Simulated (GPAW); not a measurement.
# Near-edge structure at the N K edge of wurtzite (AlN)₁₋ₓ(InN)ₓ at x = 0.75

Aim: the N K edge in wurtzite (AlN)₁₋ₓ(InN)ₓ at x = 0.75, one member of a composition series.

Method: X-ray absorption from dipole matrix elements to empty bands, plane-wave PAW PBE, in GPAW 26.7.0.

### Step 1. The structure

The cell holds 16 atoms: 6 In, 8 N and 2 Al. Its edges and angles: a = 6.873 Å, b = 5.953 Å, c = 5.523 Å, α = 90.0°, β = 90.0°, γ = 90.0°. 16-atom wurtzite cell, 6 of 8 Al sites taken by In at random, lattice constants typed for the ends and interpolated (Vegard).

As a file:

```cif
data_structure
_symmetry_space_group_name_H-M 'P 1'
_symmetry_Int_Tables_number 1
_cell_length_a 6.8735
_cell_length_b 5.9526
_cell_length_c 5.5228
_cell_angle_alpha 90.000
_cell_angle_beta 90.000
_cell_angle_gamma 90.000
_cell_volume 225.97
loop_
_atom_site_label
_atom_site_type_symbol
_atom_site_fract_x
_atom_site_fract_y
_atom_site_fract_z
_atom_site_occupancy
In1 In 0.00026 0.00347 0.99718 1
N2 N 0.99906 0.33137 0.11919 1
In3 In 0.00307 0.33453 0.49807 1
N4 N 0.99795 0.99952 0.62138 1
In5 In 0.25134 0.49545 0.00192 1
N6 N 0.25135 0.83365 0.12410 1
In7 In 0.24882 0.83422 0.50330 1
N8 N 0.24881 0.49841 0.61868 1
In9 In 0.50094 0.99923 0.99958 1
N10 N 0.49693 0.33566 0.12168 1
In11 In 0.49983 0.33224 0.49860 1
N12 N 0.49685 0.00072 0.62209 1
Al13 Al 0.75027 0.49786 0.00219 1
N14 N 0.74806 0.83746 0.12427 1
Al15 Al 0.74949 0.83520 0.49852 1
N16 N 0.75204 0.50116 0.61885 1
```

### Step 2. Relaxation

The cell was built by hand, so its atoms are relaxed first: near-edge features follow bond lengths closely.

File relax.py:

```python
import numpy as np
from ase import Atoms
from ase.parallel import parprint, paropen
from gpaw import GPAW, PW, FermiDirac, Mixer, MixerDif, setup_paths
from ase.optimize import BFGS

atoms = Atoms('InNInNInNInNInNInNAlNAlN',
    cell=[[6.8735, 0, 0],
     [0, 5.952626, 0],
     [0, 0, 5.52275]],
    scaled_positions=[[0.000256, 0.003471, 0.997182],
     [0.999065, 0.33137, 0.119193],
     [0.003068, 0.334528, 0.498068],
     [0.997953, 0.999522, 0.621376],
     [0.251343, 0.495451, 0.001922],
     [0.251351, 0.833647, 0.124104],
     [0.248819, 0.834224, 0.503297],
     [0.248807, 0.498412, 0.618683],
     [0.500938, 0.999228, 0.999583],
     [0.496929, 0.335658, 0.12168],
     [0.499835, 0.332239, 0.498599],
     [0.496853, 0.000717, 0.622086],
     [0.750269, 0.497861, 0.002186],
     [0.748064, 0.837464, 0.124274],
     [0.749487, 0.8352, 0.498517],
     [0.752042, 0.501163, 0.618846]],
    pbc=True)
atoms.calc = GPAW(legacy_gpaw=True, mode=PW(500, force_complex_dtype=True), xc='PBE', setups={},
    kpts={'size': (3, 3, 3), 'gamma': True}, occupations=FermiDirac(0.08),
    charge=0, mixer=Mixer(0.1, 5, 50), maxiter=150,
    convergence={'density': 0.0001, 'eigenstates': 1e-6}, txt='relax.txt')
steps = []
opt = BFGS(atoms, logfile='-')
opt.attach(lambda: steps.append([atoms.get_potential_energy(), float(np.linalg.norm(atoms.get_forces(), axis=1).max())]))
done = opt.run(fmax=0.05, steps=30)
out = dict(done=bool(done), steps=steps, frac=atoms.get_scaled_positions().tolist())
import json
with paropen('out.json', 'w') as f:
    json.dump(out, f)
```

Started as:

```bash
> OMP_NUM_THREADS=1 mpirun -n 4 gpaw python relax.py
```

Numbers of over 12 decimals in the logs are rounded to 6 here.

What it wrote:

```text
Input parameters:
  convergence: {density: 0.0001,
                eigenstates: 1e-06}
  kpts: {gamma: True,
         size: (3, 3, 3)}
  maxiter: 150
  mixer: {backend: pulay,
          beta: 0.1,
          method: separate,
          nmaxold: 5,
          weight: 50}
  mode: {ecut: 500.0,
         force_complex_dtype: True,
         name: pw}
  occupations: {fixmagmom: False,
                name: fermi-dirac,
[...]
Forces in eV/Ang:
[...]
14 Al    0.00506    0.01339    0.01052
 15 N     0.00116    0.01258    0.01877
Step     Time          Energy          fmax
BFGS:    0 01:58:52      -88.050966        3.377544
BFGS:    1 01:59:23      -88.828987        2.747773
BFGS:    2 02:00:09      -90.347413        1.277118
BFGS:    3 02:00:34      -90.461675        0.932704
[...]
BFGS:   12 02:03:45      -90.635188        0.141712
BFGS:   13 02:04:04      -90.638013        0.034332
[key lines of the parts left out:]
Converged after 6 iterations.
Dipole moment: (26.902873, 15.271451, -6.984539) |e|*Ang
Free energy:    -90.638013
Fermi level: 6.80558
```

Elapsed: 6 min, on 4 MPI ranks of Arm Neoverse V1, shared host; peak memory 0.34 GiB; 24 min of CPU time.

In 13 steps the energy fell by 2589 meV (energies extrapolated to zero smearing) and the largest force to 0.034 eV/Å. Atom 14 (N; the text counts from 1, the script from 0) is among those that moved most, by 0.30 Å.

### Step 3. The field without a hole

The ground state comes first: it tells whether the system has a gap, which decides how the excited electron is treated.

File scf.py:

```python
import numpy as np
from ase import Atoms
from ase.parallel import parprint, paropen
from gpaw import GPAW, PW, FermiDirac, Mixer, MixerDif, setup_paths
from gpaw.test import gen
setup_paths.insert(0, '.')
gen('N', name='nch1s', xcname='PBE', corehole=(1, 0, 0), write_xml=True)
from gpaw.mpi import world
world.barrier()

atoms = Atoms('InNInNInNInNInNInNAlNAlN',
    cell=[[6.8735, 0, 0],
     [0, 5.952626, 0],
     [0, 0, 5.52275]],
    scaled_positions=[[0.9838842, 0.996047, 0.0003713],
     [0.9737982, 0.3462618, 0.1060995],
     [0.9841738, 0.3377814, 0.5002374],
     [0.9734234, 0.9876664, 0.6061437],
     [0.2498517, 0.4961666, 0.0031508],
     [0.2496372, 0.8431492, 0.1121584],
     [0.2494773, 0.8376327, 0.5032688],
     [0.2499063, 0.4905743, 0.6121197],
     [0.5153066, 0.9960826, 0.0005269],
     [0.5260028, 0.3461542, 0.106245],
     [0.5156524, 0.3376119, 0.5004612],
     [0.5256549, 0.9874147, 0.6063051],
     [0.7498311, 0.5091856, 0.0005741],
     [0.7497162, 0.7963962, 0.1547412],
     [0.749558, 0.8246337, 0.500673],
     [0.7498669, 0.5373266, 0.6546832]],
    pbc=True)
atoms.calc = calc = GPAW(legacy_gpaw=True, mode=PW(500, force_complex_dtype=True), xc='PBE', setups={1: 'nch1s'},
    kpts={'size': (4, 4, 5), 'gamma': True}, occupations=FermiDirac(0.05),
    charge=0, mixer=Mixer(0.1, 5, 50), maxiter=150,
    convergence={'density': 0.0001, 'eigenstates': 1e-6}, txt='scf.txt')
energy = atoms.get_potential_energy() + calc.get_reference_energy()
ef = calc.get_fermi_level()
out = dict(energy=energy, fermi=ef, forces=atoms.get_forces().tolist())
parprint(f'all-electron energy {energy:.4f} eV, Fermi level {ef:.4f} eV')
ev = np.array([[calc.get_eigenvalues(k, s) for k in range(len(calc.get_ibz_k_points()))] for s in range(calc.get_number_of_spins())])
out['homo'], out['lumo'], out['counts'] = ev[ev < ef].max(), ev[ev > ef].min(), sorted(set((ev < ef).sum((0, 2)).tolist()))
out['filled'] = (ev[:, 0] < ef).sum(1).tolist()
import json
with paropen('out.json', 'w') as f:
    json.dump(out, f)
```

Started as:

```bash
> OMP_NUM_THREADS=1 mpirun -n 4 gpaw python scf.py
```

What it wrote:

```text
Input parameters:
  convergence: {density: 0.0001,
                eigenstates: 1e-06}
  kpts: {gamma: True,
         size: (4, 4, 5)}
  maxiter: 150
  mixer: {backend: pulay,
          beta: 0.1,
          method: separate,
          nmaxold: 5,
          weight: 50}
  mode: {ecut: 500.0,
         force_complex_dtype: True,
         name: pw}
  occupations: {fixmagmom: False,
                name: fermi-dirac,
                width: 0.05}
  setups: {1: nch1s}
  xc: PBE

Initialize ...

[... PAW data sets ...]

Reference energy: -984913.136618  # eV

Spin-paired calculation

[... convergence settings ...]
Symmetries present (total): 1
  [... symmetry matrices ...]

80 k-points: 4 x 4 x 5 Monkhorst-Pack grid + [1/8,1/8,0.000000]
42 k-points in the irreducible part of the Brillouin zone
       k-points in crystal coordinates                weights
   0:     0.00000000    0.00000000    0.00000000          1/80
   1:     0.00000000    0.00000000    0.20000000          2/80
   2:     0.00000000    0.00000000    0.40000000          2/80
   3:     0.00000000    0.25000000   -0.40000000          2/80
   4:     0.00000000    0.25000000   -0.20000000          2/80
   5:     0.00000000    0.25000000    0.00000000          2/80
   6:     0.00000000    0.25000000    0.20000000          2/80
   7:     0.00000000    0.25000000    0.40000000          2/80
   8:     0.00000000    0.50000000    0.00000000          1/80
   9:     0.00000000    0.50000000    0.20000000          2/80
          ...
  41:     0.50000000    0.50000000    0.40000000          2/80

Wave functions: Plane wave expansion
  Cutoff energy: 500.000 eV
  Number of coefficients (min, max): 5697, 5780
  Pulay-stress correction: 0.000000 eV/Ang^3 (de/decut=0.000000)
  Using FFTW library
  Wavefunction extrapolation:
    Improved wavefunction reuse through dual PAW basis

Occupation numbers: Fermi-Dirac:
  width: 0.0500  # eV

Eigensolver
   Davidson(niter=2)

Densities:
  Coarse grid: 36*32*30 grid
  Fine grid: 72*64*60 grid
  Total Charge: 0.000000

Density mixing:
  Method: separate
  Backend: pulay
  Linear mixing parameter: 0.1
  old densities: 5
  Width of damping distribution: 1.1
  Damping of long wavelength oscillations: 50

[... Hamiltonian set-up ...]
Number of atoms: 16
Number of atomic orbitals: 94
Number of bands in calculation: 79
Number of valence electrons: 124
Bands to converge: occupied

... initialized

Initializing position-dependent things.

Density initialized from atomic densities
Creating initial wave functions:
  79 bands from LCAO basis set

Positions:
   0 In     6.762728    5.929095    0.002051    ( 0.0000,  0.0000,  0.0000)
   1 N      6.693402    2.061167    0.585961    ( 0.0000,  0.0000,  0.0000)
   2 In     6.764719    2.010686    2.762686    ( 0.0000,  0.0000,  0.0000)
   3 N      6.690826    5.879209    3.347580    ( 0.0000,  0.0000,  0.0000)
   4 In     1.717356    2.953494    0.017401    ( 0.0000,  0.0000,  0.0000)
   5 N      1.715881    5.018952    0.619423    ( 0.0000,  0.0000,  0.0000)
   6 In     1.714782    4.986114    2.779428    ( 0.0000,  0.0000,  0.0000)
[...]
13 N      5.153174    4.740649    0.854597    ( 0.0000,  0.0000,  0.0000)
  14 Al     5.152087    4.908736    2.765092    ( 0.0000,  0.0000,  0.0000)
  15 N      5.154210    3.198504    3.615652    ( 0.0000,  0.0000,  0.0000)

Unit cell:
           periodic     x           y           z      points  spacing
  1. axis:    yes    6.873500    0.000000    0.000000    36     0.1909
  2. axis:    yes    0.000000    5.952626    0.000000    32     0.1860
  3. axis:    yes    0.000000    0.000000    5.522750    30     0.1841

  Lengths:   6.873500   5.952626   5.522750
  Angles:   90.000000  90.000000  90.000000

Effective grid spacing dv^(1/3) = 0.1870

iter:   1  -106.314377
iter:   2   -98.023106   -1.04  -0.82
iter:   3   -90.802699   -0.62  -0.94
iter:   4   -90.710941   -1.73  -1.35
iter:   5   -90.676249   -2.64  -1.63
iter:   6   -90.660329c  -3.17  -2.24
iter:   7   -90.660519c  -3.86  -2.48
iter:   8   -90.659636c  -4.22  -2.70
iter:   9   -90.659477c  -4.56  -2.99
iter:  10   -90.659433c  -5.74  -3.14
iter:  11   -90.659464c  -5.93  -3.24
iter:  12   -90.659528c  -5.57  -3.39
iter:  13   -90.659526c  -6.13c -3.63
iter:  14   -90.659536c  -6.51c -3.70
iter:  15   -90.659533c  -6.49c -3.77
iter:  16   -90.659536c  -6.76c -3.97
iter:  17   -90.659535c  -7.49c -4.18c

Converged after 17 iterations.

Dipole moment: (26.904285, 15.275066, -6.988153) |e|*Ang

Energy contributions relative to reference atoms: (reference = -984913.136618)

Kinetic:       +175.037890
Potential:     -151.042247
External:        +0.000000
XC:            -114.627427
Entropy (-ST):   -0.000158
Local:           -0.027672
SIC:             +0.000000
--------------------------
Free energy:    -90.659614
Extrapolated:   -90.659535

Showing only first 2 kpts
 Kpt  Band  Eigenvalues  Occupancy
  0    60      6.43075    1.99834
  0    61      6.50099    1.99324
  0    62      7.02044    0.01799
  0    63      9.69660    0.00000

  1    60      6.33101    1.99977
  1    61      6.41942    1.99867
  1    62      7.95406    0.00000
  1    63      9.68989    0.00000

Fermi level: 6.78533

Gap: 0.519 eV
Transition (v -> c):
  (s=0, k=0, n=61, [0.00, 0.00, 0.00]) -> (s=0, k=0, n=62, [0.00, 0.00, 0.00])
No difference between direct/indirect transitions

Forces in eV/Ang:
  0 In    0.00964   -0.00572    0.00643
  1 N    -0.01882   -0.00042   -0.01095
  2 In    0.00438    0.00995    0.01135
  3 N    -0.00857   -0.00839   -0.00756
  4 In    0.00491   -0.02133   -0.01565
  5 N    -0.00167   -0.00041   -0.01757
  6 In    0.00657    0.01786   -0.02102
[...]
13 N    -0.00470   -0.01032    0.00816
 14 Al    0.00524    0.01489    0.01542
 15 N    -0.00025    0.00690    0.00932
Scalar-relativistic atomic PBE calculation for N (Nitrogen, Z=7)
Core hole in 1s state (1s occupation: 2.0)
300 radial gridpoints.
|------------------------------------------------|
|------------------------------------------------|
[... the atom generator's iteration count ...]

Energy contributions:
-------------------------
Kinetic:      +54.339986
XC:            -6.566540
Potential:   -102.225710
-------------------------
Total:        -54.452265

state      eigenvalue         ekin         rmax
-----------------------------------------------
1s^2.0 :   -14.137683    22.057244        0.148
2s^2.0 :    -0.682897     2.376541        1.013
2p^3.0 :    -0.260504     1.824138        0.974
-----------------------------------------------
(units: Bohr and Hartree)

Generating PAW setup
Kinetic energy of the core from tauc = 44.141722
Cutoffs:
rc(s)=1.140
rc(p)=1.000
rc(d)=1.090
rc(vbar)=1.120
rc(comp)=1.090
rc(nct)=1.140

Kinetic energy of the core states: 44.114489
Charge: 0.0
Core electrons: 2.0
Valence electrons: 5.0
Pseudo-core charge: 0.012446
Shape function alpha=8.417
Pseudo-electron charge 5.019651
state    eigenvalue         norm
--------------------------------
2s(2) :    -0.682897     1.073459
*s    :     0.317103
2p(3) :    -0.260504     0.953429
*p    :     0.739496
*d    :     0.000000
--------------------------------

Diagonalizing with gridspacing h=0.050

state   all-electron     PAW
-------------------------------
2s:      -0.682897    -0.683965
2p:      -0.260504    -0.262602
*d:                    0.047814
*f:                    0.075943
-------------------------------
all-electron energy -985003.7962 eV, Fermi level 6.7853 eV
```

Wall time 2.5 min (4 MPI ranks); peak memory 0.41 GiB.

The mesh shows a gap of 0.52 eV. The excited electron is kept all the same, so that all members of the series, with or without a gap, are treated alike.

### Step 4. Reference energy of the cell

The photon energy needs a difference of total energies, so the cell and mesh of the coming hole run are first run without a hole.

Edit scf.py of step 3 so:

```diff
@@ -32,3 +32,3 @@
 atoms.calc = calc = GPAW(legacy_gpaw=True, mode=PW(500, force_complex_dtype=True), xc='PBE', setups={1: 'nch1s'},
-    kpts={'size': (4, 4, 5), 'gamma': True}, occupations=FermiDirac(0.05),
+    kpts={'size': (3, 3, 3), 'gamma': True}, occupations=FermiDirac(0.02),
     charge=0, mixer=Mixer(0.1, 5, 50), maxiter=150,
```

What it wrote:

```text
Input parameters:
  convergence: {density: 0.0001,
                eigenstates: 1e-06}
  kpts: {gamma: True,
         size: (3, 3, 3)}
  maxiter: 150
  mixer: {backend: pulay,
          beta: 0.1,
          method: separate,
          nmaxold: 5,
          weight: 50}
  mode: {ecut: 500.0,
         force_complex_dtype: True,
         name: pw}
  occupations: {fixmagmom: False,
                name: fermi-dirac,
[...]
2s(2) :    -0.682897     1.073459
*s    :     0.317103
2p(3) :    -0.260504     0.953429
*p    :     0.739496
*d    :     0.000000
--------------------------------

Diagonalizing with gridspacing h=0.050

state   all-electron     PAW
-------------------------------
2s:      -0.682897    -0.683965
2p:      -0.260504    -0.262602
*d:                    0.047814
*f:                    0.075943
-------------------------------
all-electron energy -985003.7738 eV, Fermi level 6.7635 eV
[key lines of the parts left out:]
Converged after 16 iterations.
Dipole moment: (26.901181, 15.271519, -6.984698) |e|*Ang
Free energy:    -90.637165
Fermi level: 6.76353
```

The job ended after 58 s (4 MPI ranks; peak memory 0.32 GiB).

Reference energy: -985003.774 eV with the cores included.

(Continued in part 2 of 3.)

[Banner, clock and machine lines of the logs are left out without a mark of their own.]

[Logs are printed without paths, hosts, clocks, repeated set-up lines and the standing remarks that a program may print on its own settings, such as how far it seeks lower states.]

[Hosts, paths, dates, database ids (printed as entryN), source tags and the programs' standing remarks are cut or masked in the printed files.]

[Lists of maxima count a maximum above −3 eV only where it reaches 4 % of the highest in the window and stands out from its surroundings by 2 % of it (1.5 % where it reaches 55 %); shoulders and weaker maxima are passed over, and of the rest the first, up to two pre-edge ones and the few strongest are named.]
